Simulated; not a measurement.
# Calculated records

**Effective band structure of EuMgAl4Si4 (Eu on 50 % of the Mg sites, one arrangement)**

The cell holds 20 atoms: 8 Si, 8 Al, 2 Mg and 2 Eu. Cell: a = 8.034 Å, b = 8.034 Å, c = 8.240 Å, α = 104.9°, β = 104.9°, γ = 118.3°. It derives from MgAl2Si2 and EuAl2Si2. How the cell was made: substitutional alloy; site: Mg; solute: Eu; fraction 0.5; sites picked by the rule 'random', which a small cell need not show; lattice typed at the start.; then relaxed.

```yaml
method: DFT, PBEsol+U, plane-wave PAW, default files, scalar-relativistic
program: unnamed code
settings_of_one_run: cutoff 420 eV, 6×6×4 k-mesh, Fermi-Dirac occupations, smearing width 0.05 eV, collinear spin, photon energies (21.2, 150, 1486.7, 5950) eV, gaussian fwhm 0.1 eV, lorentzian fwhm at zero 0.05 eV, lorentzian slope 0.05 eV per eV, sample temperature 300 K, light unpolarised, analyser angle 54.7 deg from the beam (unpolarised) or the polarisation (linear), emission gaussian fwhm 0.8 eV, DOS method Gaussian, spectral half width 0.05 eV, supercell matrix ([-1, 0, 1], [-1, 0, -1], [0, -2, 0]), paw, starting moments on Eu, summing to 14 μB
cost: 4 runs, 33 min in all on 4 threads of Intel Xeon Platinum 8259CL at 2.50GHz (Skylake/Cascade Lake), shared host (the runs of this entry)
notes: The structure was built from a prototype and need not be the compound’s stable phase. The run is spin-polarised, with a total moment of 14.01 μB a cell (absolute 14.49). The program’s warnings: filled band counts differ across k points, gradients without spin orbit and moment headroom below auto. Band theory can’t give the multiplets or the screened and unscreened peaks that open f shells show in photoemission, so the f part is a rough guide. Spin–orbit coupling is left out, which matters for the heavy atoms here.
least_gap_of_the_main_run_on_its_meshes_and_path: under 0.05 eV or none
weight_of_the_stored_levels_near_the_edges_6_ev_each_way_at_most_held_by_levels_of_under_half_a_state: 21 %, in 10.5 levels a point
strongest_listed_peak_within_13_ev_of_the_zero_at_1486p7_ev: 1.8 eV binding, mostly Eu 4f
strongest_listed_peak_within_13_ev_of_the_zero_at_21p2_ev: 1.8 eV binding, mostly Eu 4f
eu_4f_centre_of_the_filled_part: -1.84 eV (7.0 states an atom)
```

In EuMgAl4Si4 (Eu on 50 % of the Mg sites, one arrangement), 44 % of the unfolded weight of the stored levels near the edges (6 eV each way at most) lies in levels of weight 0.8 or more, which follow one band of the small cell, and 21 % in levels under 0.5 (counting the strongest levels, 40 or so a point); close or degenerate levels can share a band's weight without a visible splitting, and the cell has no clear gap on its mesh. At 21.2 eV the valence spectrum has its highest listed peak within 10.8 eV at 1.8 eV (Eu 4f).

[Logs are printed without paths, hosts, clocks, repeated set-up lines and the standing remarks that a program may print on its own settings, such as how far it seeks lower states.]

[Hosts, paths, dates, database ids (printed as entryN), source tags and the programs' standing remarks are cut or masked in the printed files.]

[Maps of the electrostatic potential energy from the program leave out the sawtooth potential of an applied field or a dipole correction, so their vacuum need not be flat; work functions include it.]
